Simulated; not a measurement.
## V(100) / 5.5 Å vacuum / Mo(100) under bias

Wanted: I(V), the biased transmission and the potential profile of V(100) / 5.5 Å vacuum / Mo(100).

Calculated with an electronic-structure code; plane-wave DFT, LDA, PAW files; density and current solved under bias between two reservoirs (Landauer), atoms on ideal sites; PAW set soft_1, in the first sound run; inputs show where later runs differ.

### 1. Starting point

The cell holds 30 atoms: 16 V and 14 Mo. Its edges and angles: a = 3.026 Å, b = 3.026 Å, c = 64.319 Å, α = 90.0°, β = 90.0°, γ = 90.0°. It derives from V and Mo. Regions: left lead, 16 atoms (16 V); right lead, 14 atoms (14 Mo). Vacuum lies along c.

### 2. Under bias

The density is solved on a 6×6 mesh with one point along the slab's normal, since vacuum closes the cell; the transmission takes a finer 14×14 mesh, because tunnelling weighs small parts of the zone. The current is taken at 300 K, and the energy step of 0.036 eV resolves that Fermi function; the density is filled with the wider smearing of 0.1 eV, which the coarser mesh needs. The outer part of each lead acts as a reservoir. Both signs of the bias are run because the two electrodes differ.

Input file input.yaml:

```yaml
crystal:
  lattice:
    - [3.026, 0.0, 0.0]
    - [0.0, 3.026, 0.0]
    - [0.0, 0.0, 64.3191063787]
  atoms:
    - { symbol: V, position: [0.0, 0.0, 0.1088323578] }
    - { symbol: V, position: [0.5, 0.5, 0.1323556946] }
    - { symbol: V, position: [0.0, 0.0, 0.1558790314] }
    - { symbol: V, position: [0.5, 0.5, 0.1794023681] }
    - { symbol: V, position: [0.0, 0.0, 0.2029257049] }
    - { symbol: V, position: [0.5, 0.5, 0.2264490417] }
    - { symbol: V, position: [0.0, 0.0, 0.2499723784] }
    - { symbol: V, position: [0.5, 0.5, 0.2734957152] }
    - { symbol: V, position: [0.0, 0.0, 0.297019052] }
    - { symbol: V, position: [0.5, 0.5, 0.3205423887] }
    - { symbol: V, position: [0.0, 0.0, 0.3440657255] }
    - { symbol: V, position: [0.5, 0.5, 0.3675890623] }
    - { symbol: V, position: [0.0, 0.0, 0.391112399] }
    - { symbol: V, position: [0.5, 0.5, 0.4146357358] }
    - { symbol: V, position: [0.0, 0.0, 0.4381590726] }
    - { symbol: V, position: [0.5, 0.5, 0.4616824093] }
    - { symbol: Mo, position: [0.5, 0.5, 0.5471935476] }
    - { symbol: Mo, position: [0.0, 0.0, 0.5736530934] }
    - { symbol: Mo, position: [0.5, 0.5, 0.6001126391] }
    - { symbol: Mo, position: [0.0, 0.0, 0.6265721848] }
    - { symbol: Mo, position: [0.5, 0.5, 0.6530317306] }
    - { symbol: Mo, position: [0.0, 0.0, 0.6794912763] }
    - { symbol: Mo, position: [0.5, 0.5, 0.705950822] }
    - { symbol: Mo, position: [0.0, 0.0, 0.7324103678] }
    - { symbol: Mo, position: [0.5, 0.5, 0.7588699135] }
    - { symbol: Mo, position: [0.0, 0.0, 0.7853294592] }
    - { symbol: Mo, position: [0.5, 0.5, 0.811789005] }
    - { symbol: Mo, position: [0.0, 0.0, 0.8382485507] }
    - { symbol: Mo, position: [0.5, 0.5, 0.8647080964] }
    - { symbol: Mo, position: [0.0, 0.0, 0.8911676422] }
kpoints:
  mp_grid: { grid: [6, 6, 1] }
hamiltonian:
  xc: lda
  pseudopotentials: { kind: paw, paw: { folder: soft_1 }, xc_functional: pbe }
scf:
  occupations: { method: fermi_dirac, width: 0.1 }
  max_iter: 80
output:
  current_voltage:
    leads: [[7, 9], [22, 24]]
    bias: [0.3, -0.3, 0.6, -0.6]
    kmesh: [14, 14]
    de: 0.036
    electrode_ends: [15, 16]
  write_potential: true
  write_density: true
  volumetric_format: npy
  elf: true
```

Run with:

```
> dft run input.yaml --threads 4 --pin off --max-ram 15360MiB --backend cpu --events-out ev --progress --plain --runs-dir out
```

Numbers of over 12 decimals in the logs are rounded to 6 here.

Output:

```text
Engine: dft, aarch64-unknown-linux-gnu
Pseudopotentials: kind: paw
Pseudopotential: V, paw, valence charge 13, recommended cutoff 420 eV (normal), soft_1/V.paw
Pseudopotential: Mo, paw, valence charge 14, recommended cutoff 420 eV (normal), soft_1/Mo.paw
Functional definition: SPW92
  exchange = slater_x
  correlation = pw_c
Crystal: 30 atoms, lattice volume = 588.949 Å³
Basis set: ecut = 420 eV, 11367 PW (Γ)
Bands: 243, of which v1, the nominal top of the filled ones, is band 202 counted from 1 (201 counted from 0)
Symmetry: 8 space group operations
Space group: P4mm (ITA 99), of the structure as read, at distance tolerance 8.4e-5 Å
k-points: 10 of 36
Non-local potential: V, projectors of the file, l = 0: 3, l = 1: 2, l = 2: 3, l = 3: 1
Non-local potential: Mo, projectors of the file, l = 0: 3, l = 1: 2, l = 2: 2, l = 3: 1
PAW form: soft (Blöchl's): semilocal exchange-correlation on the pseudo side does not see the compensation charge
PAW frozen core: V, regenerated for the run's functional, and the local potential with it (the file was generated under x = pbe(κ = 0.804, μ = 0.219515), c = pbe(β = 0.066725))
PAW frozen core: Mo, regenerated for the run's functional, and the local potential with it (the file was generated under x = pbe(κ = 0.804, μ = 0.219515), c = pbe(β = 0.066725))
PAW one-centre angular grid: V, 590 points (default); XC on 64 Gauss nodes
PAW one-centre angular grid: Mo, 590 points (default); XC on 64 Gauss nodes
Initial wavefunctions: pseudopotential atomic-orbital guess
Functional: x = slater, c = lda
SCF iter   1: F=—  HF=-113611.828058 eV  |F-HF|=—  |Δ(HF+E_count)|=         —  Δρ=1.39e-1  dr2=2.43e4  ethr=3.10e-3  ⟨swp⟩=9.9  Hψ=10973  notcnv=0
preconditioner: auto → LDOS  [metal: Δε(μ)=0.019 eV  Ē_g=3.592 eV  σ=0.100 eV  W_gap=0.05  n_scr=176 (ndim 8)  ℏωp=19.6 eV  f_vac=0.206  D(μ)=34.32/eV (n_scr^D=386)  β→1.0]
SCF iter   2: F=—  HF=-113638.078691 eV  |F-HF|=—  |Δ(HF+E_count)|=    2.63e1  Δρ=1.95e-1  dr2=5.29e3  ethr=3.10e-3  ⟨swp⟩=17.9  Hψ=24947  notcnv=0  defer=5
SCF iter   3: F=—  HF=-113569.645261 eV  |F-HF|=—  |Δ(HF+E_count)|=    6.84e1  Δρ=8.15e-2  dr2=9.95e2  ethr=3.10e-3  ⟨swp⟩=12.0  Hψ=11752  notcnv=0  defer=6
SCF iter   4: F=—  HF=-113570.538437 eV  |F-HF|=—  |Δ(HF+E_count)|=   8.93e-1  Δρ=5.14e-2  dr2=1.28e3  ethr=3.10e-3  ⟨swp⟩=10.6  Hψ=11552  notcnv=0  defer=2
SCF iter   5: F=—  HF=-113559.195254 eV  |F-HF|=—  |Δ(HF+E_count)|=    1.13e1  Δρ=1.76e-2  dr2=1.68e2  ethr=3.10e-3  ⟨swp⟩=6.4  Hψ=5098  notcnv=0  defer=4
SCF iter   6: F=—  HF=-113557.453917 eV  |F-HF|=—  |Δ(HF+E_count)|=    1.74e0  Δρ=1.09e-2  dr2=6.85e1  ethr=3.10e-3  ⟨swp⟩=6.9  Hψ=5408  notcnv=0  defer=5
SCF iter   7: F=—  HF=-113557.188291 eV  |F-HF|=—  |Δ(HF+E_count)|=   2.66e-1  Δρ=4.11e-3  dr2=1.09e1  ethr=3.10e-3  ⟨swp⟩=3.0  Hψ=3238  notcnv=0  defer=5
SCF iter   8: F=—  HF=-113557.093039 eV  |F-HF|=—  |Δ(HF+E_count)|=   9.53e-2  Δρ=3.78e-3  dr2=4.95e0  ethr=2.71e-3  ⟨swp⟩=2.6  Hψ=3376  notcnv=0  defer=1
SCF iter   9: F=—  HF=-113557.042905 eV  |F-HF|=—  |Δ(HF+E_count)|=   5.01e-2  Δρ=1.64e-3  dr2=2.62e0  ethr=1.23e-3  ⟨swp⟩=2.1  Hψ=2689  notcnv=0  defer=1
SCF iter  10: F=—  HF=-113557.025039 eV  |F-HF|=—  |Δ(HF+E_count)|=   1.79e-2  Δρ=1.13e-3  dr2=3.00e-1  ethr=6.49e-4  ⟨swp⟩=2.7  Hψ=2991  notcnv=0  defer=1
SCF iter  11: F=—  HF=-113557.013363 eV  |F-HF|=—  |Δ(HF+E_count)|=   1.17e-2  Δρ=4.87e-4  dr2=3.20e-2  ethr=7.43e-5  ⟨swp⟩=2.1  Hψ=3031  notcnv=0
SCF iter  12: F=—  HF=-113557.012038 eV  |F-HF|=—  |Δ(HF+E_count)|=   1.32e-3  Δρ=1.66e-4  dr2=2.24e-2  ethr=7.93e-6  ⟨swp⟩=2.1  Hψ=3262  notcnv=0
SCF iter  13: F=—  HF=-113557.009932 eV  |F-HF|=—  |Δ(HF+E_count)|=   2.11e-3  Δρ=1.24e-4  dr2=4.51e-3  ethr=5.53e-6  ⟨swp⟩=2.3  Hψ=3078  notcnv=0
SCF iter  14: F=—  HF=-113557.009034 eV  |F-HF|=—  |Δ(HF+E_count)|=   8.98e-4  Δρ=2.10e-4  dr2=2.47e-3  ethr=1.12e-6  ⟨swp⟩=3.5  Hψ=4370  notcnv=0
SCF iter  15: F=—  HF=-113557.009074 eV  |F-HF|=—  |Δ(HF+E_count)|=   4.02e-5  Δρ=4.26e-5  dr2=1.92e-4  ethr=6.10e-7  ⟨swp⟩=2.0  Hψ=3037  notcnv=0
SCF iter  16: F=—  HF=-113557.009068 eV  |F-HF|=—  |Δ(HF+E_count)|=   6.25e-6  Δρ=1.82e-5  dr2=4.62e-6  ethr=4.76e-8  ⟨swp⟩=2.3  Hψ=3372  notcnv=0
SCF iter  17: F=—  HF=-113557.010001 eV  |F-HF|=—  |Δ(HF+E_count)|=   9.34e-4  Δρ=5.12e-6  dr2=4.48e-7  ethr=1.14e-9  ⟨swp⟩=3.7  Hψ=3849  notcnv=0
SCF iter  18: F=—  HF=-113557.010003 eV  |F-HF|=—  |Δ(HF+E_count)|=   1.11e-6  Δρ=2.25e-6  dr2=4.48e-7  ethr=2.48e-11  ⟨swp⟩=20.1  Hψ=11129  notcnv=0
SCF iter  19: F=-113557.010003 eV  HF=-113557.010003 eV  |F-HF|=9.88e-9  |Δ(HF+E_count)|=   1.28e-7  Δρ=1.17e-6  dr2=1.85e-8  ethr=2.48e-11  ⟨swp⟩=1.0  Hψ=5173  notcnv=0
SCF 1 converged in 19 iterations: F = -113557.010003 eV  dr2 = 1.85e-8
  greatest PAW one-centre occupation: 1.000 electrons in one spin orbital (limit 2), on the V atom at site 14 (counted from 0), in its partial waves of l = 0
bias +0 V, iteration  1: dr2 4.22e-1 eV, mean Fermi level 12.6267 eV
bias +0 V, iteration  2: dr2 1.76e-3 eV, mean Fermi level 12.6273 eV
bias +0 V, iteration  3: dr2 9.30e-4 eV, mean Fermi level 12.6271 eV
bias +0 V, iteration  4: dr2 5.67e-5 eV, mean Fermi level 12.6276 eV
bias +0 V, iteration  5: dr2 4.20e-5 eV, mean Fermi level 12.6277 eV
bias +0 V, iteration  6: dr2 1.35e-5 eV, mean Fermi level 12.6278 eV
bias +0 V, iteration  7: dr2 4.46e-7 eV, mean Fermi level 12.6278 eV
bias +0 V, iteration  8: dr2 1.27e-8 eV, mean Fermi level 12.6278 eV
bias +0.3 V, iteration  1: dr2 5.03e2 eV, mean Fermi level 12.5862 eV
bias +0.3 V, iteration  2: dr2 4.08e1 eV, mean Fermi level 12.6155 eV
bias +0.3 V, iteration  3: dr2 1.81e0 eV, mean Fermi level 12.6227 eV
bias +0.3 V, iteration  4: dr2 2.35e-2 eV, mean Fermi level 12.6259 eV
bias +0.3 V, iteration  5: dr2 1.53e-3 eV, mean Fermi level 12.6263 eV
bias +0.3 V, iteration  6: dr2 1.45e-5 eV, mean Fermi level 12.6264 eV
bias +0.3 V, iteration  7: dr2 3.26e-5 eV, mean Fermi level 12.6264 eV
bias +0.3 V, iteration  8: dr2 6.74e-7 eV, mean Fermi level 12.6263 eV
bias +0.3 V, iteration  9: dr2 4.56e-7 eV, mean Fermi level 12.6263 eV
bias +0.3 V, iteration 10: dr2 1.15e-8 eV, mean Fermi level 12.6263 eV
bias -0.3 V, iteration  1: dr2 2.33e-1 eV, mean Fermi level 12.6294 eV
bias -0.3 V, iteration  2: dr2 1.65e-2 eV, mean Fermi level 12.6292 eV
bias -0.3 V, iteration  3: dr2 6.97e-5 eV, mean Fermi level 12.6290 eV
bias -0.3 V, iteration  4: dr2 1.69e-5 eV, mean Fermi level 12.6290 eV
bias -0.3 V, iteration  5: dr2 2.96e-5 eV, mean Fermi level 12.6290 eV
bias -0.3 V, iteration  6: dr2 9.71e-6 eV, mean Fermi level 12.6290 eV
bias -0.3 V, iteration  7: dr2 5.61e-7 eV, mean Fermi level 12.6290 eV
bias -0.3 V, iteration  8: dr2 4.35e-8 eV, mean Fermi level 12.6290 eV
bias +0.6 V, iteration  1: dr2 9.10e-1 eV, mean Fermi level 12.6288 eV
bias +0.6 V, iteration  2: dr2 1.32e-1 eV, mean Fermi level 12.6303 eV
bias +0.6 V, iteration  3: dr2 7.71e-3 eV, mean Fermi level 12.6304 eV
bias +0.6 V, iteration  4: dr2 8.21e-4 eV, mean Fermi level 12.6306 eV
bias +0.6 V, iteration  5: dr2 1.64e-3 eV, mean Fermi level 12.6302 eV
bias +0.6 V, iteration  6: dr2 3.38e-4 eV, mean Fermi level 12.6304 eV
bias +0.6 V, iteration  7: dr2 9.09e-6 eV, mean Fermi level 12.6305 eV
bias +0.6 V, iteration  8: dr2 1.55e-6 eV, mean Fermi level 12.6305 eV
bias +0.6 V, iteration  9: dr2 1.69e-7 eV, mean Fermi level 12.6305 eV
bias +0.6 V, iteration 10: dr2 4.89e-9 eV, mean Fermi level 12.6305 eV
bias -0.6 V, iteration  1: dr2 2.12e0 eV, mean Fermi level 12.6292 eV
bias -0.6 V, iteration  2: dr2 6.73e-1 eV, mean Fermi level 12.6324 eV
bias -0.6 V, iteration  3: dr2 3.10e-1 eV, mean Fermi level 12.6328 eV
bias -0.6 V, iteration  4: dr2 9.49e-3 eV, mean Fermi level 12.6328 eV
bias -0.6 V, iteration  5: dr2 2.24e-3 eV, mean Fermi level 12.6326 eV
bias -0.6 V, iteration  6: dr2 1.01e-3 eV, mean Fermi level 12.6325 eV
bias -0.6 V, iteration  7: dr2 1.75e-4 eV, mean Fermi level 12.6325 eV
bias -0.6 V, iteration  8: dr2 1.89e-5 eV, mean Fermi level 12.6325 eV
bias -0.6 V, iteration  9: dr2 9.63e-8 eV, mean Fermi level 12.6326 eV
transmission: 127 of 1224 steps passed
transmission: 247 of 1224 steps passed
[...]
transmission: 1224 of 1224 steps passed
WARN: The output density's exchange-correlation potential varies sharply where the density is thin. Do not read a vacuum level from v_tot or v_xc, or from such a field of the output density. On a cell that repeats whose density bears no net charge and no dipole along the vacuum's axis use v_es (v_loc + v_h of the components); under efield.dipole_correction with no amplitude use v_es + v_field, which holds any externa [...]
SCF converged after 19 iterations
Free energy (F): -113557.010003 eV
Harris-Foulkes:  -113557.010003 eV  (|F-HF|=9.88e-9)
Internal energy: -113555.640155 eV  (E = F + TS)
E sigma→0 (E₀):  -113556.325079 eV
Entropy (-TS):   -1.369847 eV (-45.662 meV/atom)
Fermi energy:    12.625358 eV
--- Per-component energies (eV) ---
  E_band       = -5474.492880
  E_kinetic    = 10616.429218
  E_local      = -535957.568878  (includes V_loc(G=0)·N_el)
  E_nonlocal   = 3523.174277
  E_hartree    = 263699.426515
  E_xc         = -4265.525338
  E_vxc        = -5375.094074  (∫ρ·V_xc dr)
  E_paw        = -60576.169111  (= ΣΔE_a)
  E_vpaw       = -5680.294424  (= ΣTr[D̂ρ^β])
  E_aug_tail   = 0.016112  (compensation charges beyond the density's cutoff)
  E_ewald      = 209392.419229
  E_core_change = 12.157821  (= ΣΔE_core)
  E_smearing   = -1.369847  (= −TS)
  E_closure    = 0.000000  (closes the sum)
  Σ components = -113557.010003   (vs F -113557.010003, Δ=0.00e0)
--- Band table (eV; the first three rows and the last of 10) ---
  k-point 0: bands = [... 198 lower, 12.9834, 12.9846, 12.9846, 12.9965, 12.9965, 13.0075, 13.0275, 13.0275, ... 37 higher]
  k-point 1: bands = [... 198 lower, 12.7222, 12.7228, 12.7576, 12.7699, 12.7774, 12.7991, 12.8791, 12.8874, ... 37 higher]
  k-point 2: bands = [... 198 lower, 12.5832, 12.6096, 12.6150, 12.6173, 12.7133, 12.7198, 12.7260, 12.7308, ... 37 higher]
  k-point 9: bands = [... 198 lower, 13.4706, 13.4706, 13.6119, 13.6119, 13.9506, 13.9506, 14.1285, 14.1422, ... 37 higher]
--- Current–voltage curve ---
  leads      : [7, 9] from 7.00 to 29.69 and [22, 24] from 35.19 to 57.32 Å, reservoirs outside 21.44 and 43.24
  electrodes : end at 29.69 and 35.19 Å
  density    : 452 bands, filled at a thermal energy of 1.000e-1 eV; current at 300 K
  bias (V)   current (A)   every other point   every other energy   edges, levels   drop (V)   electrons moved   misfit (meV)   iterations
        +0      0.0000e0            0.0000e0             0.0000e0        0.0000e0     +0.000            0.00e0           36.7   8
      +0.3     1.9062e-6           2.2133e-6            1.9339e-6       1.8397e-8     +0.277           2.73e-3           41.2   10
      -0.3    -1.9033e-6          -1.1495e-6           -1.9119e-6       3.4122e-9     -0.292          -3.40e-3           38.4   8
      +0.6     3.8897e-6           3.3509e-6            3.8830e-6       3.0376e-8     +0.562           5.13e-3           42.9   10
      -0.6    -3.8252e-6          -2.5961e-6           -3.8236e-6       4.1968e-8     -0.580          -4.52e-3           38.9   9
  At 0 V the conductance is 6.8347e-6 S, 7.4642e13 S/m².
```

The job ended after 34 min (4 threads of Arm Neoverse V1, shared host; peak memory 6.5 GiB; 2.1 h of CPU time).

This run has no spin polarisation, although V can carry a moment.

This step gave:

| Quantity | Value |
| --- | --- |
| free energy | -113557.0100 eV |
| energy at zero smearing | -113556.3251 eV |
| Fermi energy | 12.63 eV |
| conductance at 0 V | 7.46e13 S/m² |
| conductance at 0 V per cell | 0.08821 G₀ |
| current at 0.3 V | 1.91e-6 A |
| voltage drop at 0.3 V | 0.2771 V |
| current at -0.3 V | -1.90e-6 A |
| voltage drop at -0.3 V | -0.2920 V |
| current at 0.6 V | 3.89e-6 A |
| voltage drop at 0.6 V | 0.5615 V |
| current at -0.6 V | -3.83e-6 A |
| voltage drop at -0.6 V | -0.5800 V |
| cell area | 9.157 Å² |
| I/V at the lowest positive bias, per cell | 0.08201 G₀ |

Cell area 9.157 Å². The current through one cell, I by bias:

| bias (V) | current through one cell, I (μA) |
| --- | --- |
| -0.600 | -3.83 |
| -0.300 | -1.90 |
| 0.000 | 0 |
| 0.300 | 1.91 |
| 0.600 | 3.89 |

Curves for up to five of the biases; the window between the two Fermi levels is ±V/2. The transmission per spin, zone mean by energy, zero at the mean Fermi level; read off at these points:

| energy (eV) | 0 V | 0.3 V | -0.3 V | 0.6 V | -0.6 V |
| --- | --- | --- | --- | --- | --- |
| -0.576 | - | - | - | 0.0113 | 0.0751 |
| -0.504 | - | - | - | 0.0107 | 0.0492 |
| -0.468 | - | - | - | 0.0123 | 0.0345 |
| -0.396 | - | 0.0220 | 0.0461 | 0.0275 | 0.0326 |
| -0.360 | - | 0.0293 | 0.0591 | 0.0367 | 0.0420 |
| -0.288 | 0.0444 | 0.0696 | 0.0386 | 0.0280 | 0.0522 |
| -0.216 | 0.0272 | 0.0601 | 0.0468 | 0.0640 | 0.0560 |
| -0.180 | 0.0278 | 0.0356 | 0.0553 | 0.0606 | 0.0667 |
| -0.108 | 0.0630 | 0.0235 | 0.0581 | 0.0632 | 0.0743 |
| -0.072 | 0.0713 | 0.0450 | 0.0632 | 0.0609 | 0.0785 |
| 0.000 | 0.0895 | 0.101 | 0.0911 | 0.0575 | 0.0777 |
| 0.072 | 0.0947 | 0.116 | 0.100 | 0.0984 | 0.0646 |
| 0.108 | 0.119 | 0.110 | 0.0986 | 0.113 | 0.0626 |
| 0.180 | 0.123 | 0.143 | 0.0462 | 0.109 | 0.0894 |
| 0.216 | 0.145 | 0.141 | 0.0522 | 0.126 | 0.113 |
| 0.288 | 0.0882 | 0.145 | 0.100 | 0.130 | 0.160 |
| 0.360 | - | 0.145 | 0.151 | 0.142 | 0.147 |
| 0.396 | - | 0.114 | 0.151 | 0.147 | 0.153 |
| 0.468 | - | - | - | 0.180 | 0.156 |
| 0.504 | - | - | - | 0.198 | 0.150 |
| 0.576 | - | - | - | 0.120 | 0.152 |

Open channels of the leads at 0 V, zone mean against energy, zero at the Fermi level:

| energy (eV) | channels left | channels right |
| --- | --- | --- |
| -0.288 | 2.77 | 1.58 |
| -0.252 | 2.87 | 1.60 |
| -0.216 | 2.93 | 1.72 |
| -0.180 | 2.93 | 1.70 |
| -0.144 | 2.81 | 1.60 |
| -0.108 | 2.69 | 1.60 |
| -0.072 | 2.73 | 1.68 |
| -0.036 | 2.55 | 1.63 |
| 0.000 | 2.42 | 1.62 |
| 0.036 | 2.32 | 1.60 |
| 0.072 | 2.28 | 1.74 |
| 0.108 | 2.28 | 1.74 |
| 0.144 | 2.28 | 1.68 |
| 0.180 | 1.99 | 1.70 |
| 0.216 | 1.91 | 1.66 |
| 0.252 | 1.83 | 1.79 |
| 0.288 | 1.73 | 2.03 |

The Hartree potential energy less that at 0 V, planar mean by z:

| z (Å) | 0.3 V (eV) | -0.3 V (eV) | 0.6 V (eV) | -0.6 V (eV) |
| --- | --- | --- | --- | --- |
| 0 | -0.00135 | 5.6e-4 | 0.00344 | 0.00111 |
| 5 | 0.144 | -0.144 | 0.293 | -0.287 |
| 10 | 0.148 | -0.149 | 0.303 | -0.295 |
| 15 | 0.148 | -0.148 | 0.301 | -0.294 |
| 20 | 0.141 | -0.147 | 0.290 | -0.292 |
| 25 | 0.141 | -0.147 | 0.286 | -0.292 |
| 30 | 0.134 | -0.126 | 0.266 | -0.179 |
| 35 | -0.135 | 0.128 | -0.281 | 0.174 |
| 40 | -0.132 | 0.143 | -0.269 | 0.283 |
| 45 | -0.143 | 0.149 | -0.281 | 0.298 |
| 50 | -0.150 | 0.150 | -0.294 | 0.303 |
| 55 | -0.152 | 0.151 | -0.298 | 0.305 |
| 60 | -0.131 | 0.131 | -0.256 | 0.262 |

Electrostatic potential energy in the ca plane at fractional y = 0.000, with atoms of V and Mo within 0.2 Å of it. With pseudopotentials it is smooth inside the atoms' cores, unlike the true potential.

Ten even steps from '0' (-45 eV) to '9' (17 eV), each cell a mean:
```
42225899622237999999999999999998500027999610
74347999853468999999999999999999731258999852
98889999988899999999999999999999987789999987
99999999999999999999999999999999999999999999
99999999999999999999999999999999988899999998
86568999875689999999999999999999864578999875
53236999732258999999999999999998610037999730
32324898523237999999999999999998400016998610
```
Columns run along c (16.0 Å, from fractional 0.38 to 0.63 of the cell; values clipped at the 3rd and 97th percentile), rows up along a (3.0 Å). Atoms in or near the plane, at fractional coordinates: V at (0.39, 0.00), V at (0.44, 0.00), Mo at (0.57, 0.00), Mo at (0.63, 0.00).

Valence density in the ca plane at fractional y = 0.000, with atoms of V and Mo within 0.2 Å of it. It is the smooth field of the valence electrons, not physical close to the nuclei.

Ten steps, logarithmic in the rise over the least value, from '0' (0 e/Å³) to '9' (15 e/Å³), each cell a mean:
```
58984212479862110000000000001112478863212368
35653212246532111000000000001112356642222246
22222212222222111000000000001122223322222223
11112111111122111000000000011122222222222222
22222111222222111000000000011122222222222222
23432212234322111000000000001112244432222234
47874212368752111000000000001112467753222357
59985212489963110000000000000112578863212468
```
Columns run along c (16.0 Å, from fractional 0.38 to 0.63 of the cell), rows up along a (3.0 Å). Atoms in or near the plane, at fractional coordinates: V at (0.39, 0.00), V at (0.44, 0.00), Mo at (0.57, 0.00), Mo at (0.63, 0.00).

ELF in the ca plane at fractional y = 0.000, with atoms of V and Mo within 0.2 Å of it. It is the smooth field of the valence electrons, not physical close to the nuclei.

Ten even steps from '0' (0.05) to '9' (0.71), each cell a mean:
```
49994252389961478864100012334552498982353389
25642464246533677653100012334554368753454358
31124666421136764432100012334455322235555432
65457656664578743322100012344445543456545654
53235666642357753332100012344445432246545542
22222565322224666542100012334454334433555334
38973263268842578753100012334553499972453379
59994142389961378864100012334542596882252387
```
Columns run along c (16.0 Å, from fractional 0.38 to 0.63 of the cell), rows up along a (3.0 Å). Atoms in or near the plane, at fractional coordinates: V at (0.39, 0.00), V at (0.44, 0.00), Mo at (0.57, 0.00), Mo at (0.63, 0.00).

The biased cycles converged, and the potential of a lead differs from one period to the next by at most 43 meV, within some hundredths of an eV as wanted.

By hand: at 0.6 V the transmission averages 0.0827 per spin between −V/2 and V/2, so I ≈ G0 T V = 7.748×10⁻⁵ S × 0.0827 × 0.6 V = 3.8e-6 A, against 3.9e-6 A from the program's sum.

### 3. Slope of the curve

This step: plane-wave DFT, LDA, PAW files; density and current solved under bias between two reservoirs (Landauer), differences of the sweep; PAW set soft_1.

Table of dI/dV by differences by bias:

| bias (V) | dI/dV by differences (G0 a cell) |
| --- | --- |
| -0.450 | 0.0827 |
| -0.150 | 0.0819 |
| 0.150 | 0.0820 |
| 0.450 | 0.0853 |

Rectification, by row:

| \|V\| (V) | I(+V) / \|I(-V)\| |
| --- | --- |
| 0.3 | 1.002 |
| 0.6 | 1.017 |

[end of part 1 of 2]

[Logs are printed without paths, hosts, clocks, repeated set-up lines and the standing remarks that a program may print on its own settings, such as how far it seeks lower states.]

[Hosts, paths, dates, database ids (printed as entryN), source tags and the programs' standing remarks are cut or masked in the printed files.]
